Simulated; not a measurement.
# Neutral nitrogen on the oxygen sites of amorphous ZrO₂: bond length, site energy and effective formation energy

## Problem

In a glassy oxide no two oxygen sites are quite alike, so a dopant has a distribution of formation energies. Anyone estimating how much nitrogen a zirconia film takes up needs to know whether one computed site can stand for all, and whether a simple structural measure can replace the calculation at each site.

A periodic model of amorphous ZrO₂ has 84 atoms and a density of 4.89 g/cm³. One neutral nitrogen atom replaces one oxygen atom, and the atoms relax with the lattice vectors held. Six sites with three Zr neighbours are considered: five serve for a fit and one is withheld. A seventh, around which the network rearranged, is left out of the set and taken up after the fit. Energies come from Kohn–Sham density-functional calculations with the PBE functional, and their zero is the lowest of these six sites. The distance $x$ is the mean over the three Zr neighbours before the substitution.

| quantity | symbol | value | unit | origin |
| --- | --- | --- | --- | --- |
| mean distance to the 3 Zr neighbours before the change, withheld site (neighbours Zr₃, mean distance 2.157 Å) | $x_w$ | 2.157 | Å | from the defect-free cell |
| process temperature | $T$ | 1200 | K | chosen condition |

Constants: $k_B$ = 8.6173×10⁻⁵ eV/K.

Sites of the fit: neighbours, mean distance to them in the defect-free cell, relaxed energy over the lowest site of the set, largest move of an atom (computed: unnamed code, Kohn-Sham DFT, PBE, PAW, plane waves):

| neighbours | mean distance (Å) | E (eV) | largest move (Å) |
| --- | --- | --- | --- |
| Zr₃ | 2.102 | 0.221 | 0.09 |
| Zr₃ | 2.109 | 0.179 | 0.26 |
| Zr₃ | 2.128 | 0.149 | 0.24 |
| Zr₃ | 2.167 | 0.199 | 0.17 |
| Zr₃ | 2.180 | 0 | 0.09 |

(a) Derive a linear relation between site energy and $x$, fit it, and judge whether it accounts for the spread.

(b) Predict the energy of the withheld site.

(c) Derive the effective energy of a dilute defect spread over unequal sites. Evaluate it for a Gaussian spread and for the lowest site alone, with six equally weighted sites.

(d) Find the share of the nitrogen held by the lowest site at the process temperature.

## Strain and the linear relation

The formation energy of neutral nitrogen on site $i$ is

$$F_i=E_{\rm tot}(i)-E_{\rm tot}({\rm host})+\mu_{\rm O}-\mu_{\rm N}.$$

The host energy and the chemical potentials $\mu$ are common to all sites. Hence $F_i=F_0+E_i$, where $F_0$ belongs to the lowest site and $E_i$ is a difference of total energies.

Let $u(\ell)$ be the energy change of one bond of length $\ell$ when O becomes N. Neglecting angles and more distant atoms, and expanding to first order about a typical length $\ell_0$, we have

$$\sum_{k=1}^{3}u(\ell_k)\approx 3u(\ell_0)+3u'(\ell_0)(x-\ell_0).$$

The energy is therefore $E=a_E+b_Ex$, with $b_E=3u'(\ell_0)$. Relaxation is assumed to add only a constant and a term linear in $x$.

Least squares minimises $Q=\sum_i(E_i-a_E-b_Ex_i)^2$. Setting $\partial Q/\partial a_E=0$ gives $a_E=\overline E-b_E\overline x$. Inserting this and setting $\partial Q/\partial b_E=0$ gives

$$b_E=\frac{S_{xE}}{S_{xx}},\qquad S_{xE}=\sum_i(x_i-\overline x)(E_i-\overline E),\qquad S_{xx}=\sum_i(x_i-\overline x)^2.$$

The five rows give $\overline x=2.1372$ Å, $\overline E=0.14960$ eV, $S_{xx}=0.004839$ Å² and $S_{xE}=-0.008268$ Å eV. Then

$$b_E=\frac{-0.008268\ \text{Å eV}}{0.004839\ \text{Å}^2}=-1.71\ \text{eV/Å},$$

$$a_E=0.14960-(-1.71)\times2.1372=3.804\ \text{eV}.$$

Evaluating $|E_i-a_E-b_Ex_i|$ for each row gives a largest residual $r_{\max}=0.10$ eV, at the site with $x=2.167$ Å. This is more than two fifths of the whole range of energies.

The two longest-bonded sites show the weakness directly. They differ by 0.013 Å, for which the line allows about 0.02 eV, but their energies differ by 0.199 eV. The negative slope rests mainly on the lowest site; the other four show almost no trend. Mean bond length does not account for the spread.

The seventh site, left out of the set, is a worse case. Its computed energy is about $-0.04$ eV, and its mean distance lies within the fitted range but below $\overline x$. There the line gives more than 0.150 eV, so it misses this site by more than $0.150-(-0.04)=0.19$ eV.

Among the five fitted sites, the size of the relaxation does not order the energies either, since the highest and the lowest have the same largest atomic move. Nor does the mean Zr–N–Zr angle in the relaxed cells. The local electrostatic potential, absent from the line, remains a conjectured cause of the spread among them.

Relaxation still matters. The seventh site has the largest atomic move and the lowest energy of the seven, and it gains more energy by relaxing than any of the others. The assumption that relaxation adds only a constant and a term linear in $x$ fails there. Part of the gain may belong to the oxide network itself rather than to the nitrogen; these energies do not separate the two.

## The withheld site

$$E_w=a_E+b_Ex_w=3.804+(-1.71)\times2.157=0.116\ \text{eV}.$$

The distance lies within the fitted range, and the residuals suggest an uncertainty of about 0.1 eV as long as the network keeps its form. Whether it does is known only after the relaxation. A prediction from $x$ alone must therefore allow for an error of about 0.2 eV, as at the seventh site.

## Dilute occupation of unequal sites

A site holds either oxygen, with weight 1, or nitrogen, with weight $e^{-F_i/k_BT}$. Neutral nitrogen on an oxygen site has one unpaired electron, whose two spin orientations double its weight. This factor of 2 and the vibrational contributions are taken as equal on all sites and absorbed in $F_0$, so they affect neither the effective energy relative to $F_0$ nor the shares of the sites. The occupation is

$$c_i=\frac{e^{-F_i/k_BT}}{1+e^{-F_i/k_BT}}\approx e^{-F_i/k_BT}$$

in the dilute limit. If a fraction $p_i$ of the sites is of kind $i$, the mean occupation is

$$c=\sum_i p_ie^{-F_i/k_BT}=e^{-(F_0+E_{\rm eff})/k_BT},\qquad E_{\rm eff}=-k_BT\ln\sum_i p_ie^{-E_i/k_BT}.$$

For a Gaussian distribution the sum becomes an integral, and completing the square gives

$$\int_{-\infty}^{\infty}\frac{dE}{\sqrt{2\pi}\,\sigma}\,e^{-(E-\overline E)^2/2\sigma^2-E/k_BT}
=e^{-\overline E/k_BT+\sigma^2/2(k_BT)^2}\int_{-\infty}^{\infty}\frac{dE}{\sqrt{2\pi}\,\sigma}\,e^{-(E-\overline E+\sigma^2/k_BT)^2/2\sigma^2}.$$

The last integral is 1, so

$$E_{\rm eff}^{G}=\overline E-\frac{\sigma^2}{2k_BT}.$$

The occupied sites are centred at $\overline E-\sigma^2/k_BT$, which must not fall below the lowest site present.

The thermal energy is

$$k_BT=(8.6173\times10^{-5}\ \text{eV/K})\times1200\ \text{K}=0.1034\ \text{eV}.$$

The standard deviation of the five energies, $\sqrt{\sum_i(E_i-\overline E)^2/(n-1)}$ with $n=5$, is $\sigma=0.0877$ eV. Thus

$$E_{\rm eff}^{G}=0.14960-\frac{0.0877^2}{2\times0.1034}=0.112\ \text{eV}.$$

Here $\sigma^2/k_BT$ is about 0.07 eV, so the occupied centre stays above the lowest site.

If only the lowest of six equally weighted sites is kept, $E=0$ and $p=1/6$, so

$$E_{\rm eff}^{\rm low}=k_BT\ln6=0.1034\times\ln6=0.185\ \text{eV}.$$

Dropping positive terms from the sum can only raise the energy, so this is an upper bound for the six-site set.

## Comparison and the share of the lowest site

The withheld site is compared with its own relaxed calculation. The lowest-site estimate is compared with the full sum over six sites, using the five tabulated energies, the computed energy of the withheld site and $p_i=1/6$.

| quantity | by hand | reference | unit | hand value less reference |
| --- | --- | --- | --- | --- |
| withheld site: line against its own relaxation | 0.116 | 0.116 (a) | eV | 0 |
| effective energy | 0.185 | 0.113 (b) | eV | +0.0720 |

(a) Full calculation: unnamed code, Kohn-Sham DFT, PBE, PAW, plane waves.

(b) The sum over all computed sites with equal weights, the withheld site included.

The line agrees with the withheld calculation to the printed digits, but with residuals of 0.10 eV this is a chance hit. The fitted mean alone would have missed by only about 0.03 eV.

The Gaussian value also agrees with the full sum, largely because five of the six energies are shared. The spread lowers the effective energy by about 0.04 eV below the mean, which raises the nitrogen content by a factor of about 1.4.

The lowest-site estimate is 0.072 eV too high because the other sites still count. This miss gives the share directly:

$$f_{\rm low}=\frac{p_{\rm low}}{\sum_i p_ie^{-E_i/k_BT}}=e^{-(E_{\rm eff}^{\rm low}-E_{\rm eff})/k_BT}\approx e^{-0.7}\approx0.5.$$

The lowest site holds about half the nitrogen in this set, against one sixth for equal occupation.

The choice of set matters more than the Gaussian form. The sum in note (b) covers only the six sites of this set. Three other computed sites, at 0.02, −0.04 and −0.11 eV, were left out because they differ in coordination or region, or because the network rearranged. The second of these is the seventh site with three Zr neighbours, which the line misses so widely. Nitrogen could still occupy all three. Their Boltzmann factors are roughly 0.8, 1.5 and 3, while the original six sum to about 2. With nine equal weights, $E_{\rm eff}$ would fall to about 0.02 eV and the site at −0.11 eV would hold the largest share, about 0.4. Even these weights are an assumption, since the sites are not known to sample the network at random, and the energy of the seventh site may include a gain that the network could make without nitrogen.

## Use in estimating nitrogen uptake

For a film in equilibrium with known reservoirs, $E_{\rm eff}$ is added to the formation energy $F_0$ of the reference site, and $e^{-(F_0+E_{\rm eff})/k_BT}$ gives the nitrogen fraction on oxygen sites. Here $F_0$ must include the spin and vibrational terms; with total energies alone, the missing spin factor makes the fraction too low by a factor of 2. An estimate good to a factor of two can bear an error of about 0.07 eV at this temperature, and that omission alone would use it up. The change caused by the omitted sites exceeds that, so the six-site value is not a safe basis for an absolute solubility. Nor can one computed site stand for all: across the 0.221 eV range of the set, the occupation of a site changes by a factor of about 8. The fitted line is too coarse to replace the calculation at each site, and it gives no warning of a site where the network rearranges.

Two physical conditions limit the use further. Nitrogen is an acceptor in zirconia and is often charged, which can reorder the sites. Equilibrium also requires mobile nitrogen, whereas undoped amorphous zirconia normally crystallises well below 1200 K. The result therefore describes a glass that survives the anneal long enough for nitrogen to redistribute.

Measured cost of this study's runs, whether or not they are used above (84 atoms, k-mesh 1×1×1, cutoff 420 eV), all on 4 threads of AMD EPYC 7B13 (Zen 3), shared host:

| run | level | formula | runs | wall time |
| --- | --- | --- | --- | --- |
| SCF and DOS | PBE | ZrO2 | 1 | 17 s |
| relaxation of atoms | PBE, spin-polarised | Zr28NO55 | 9 | 2.4 to 8.3 min each |
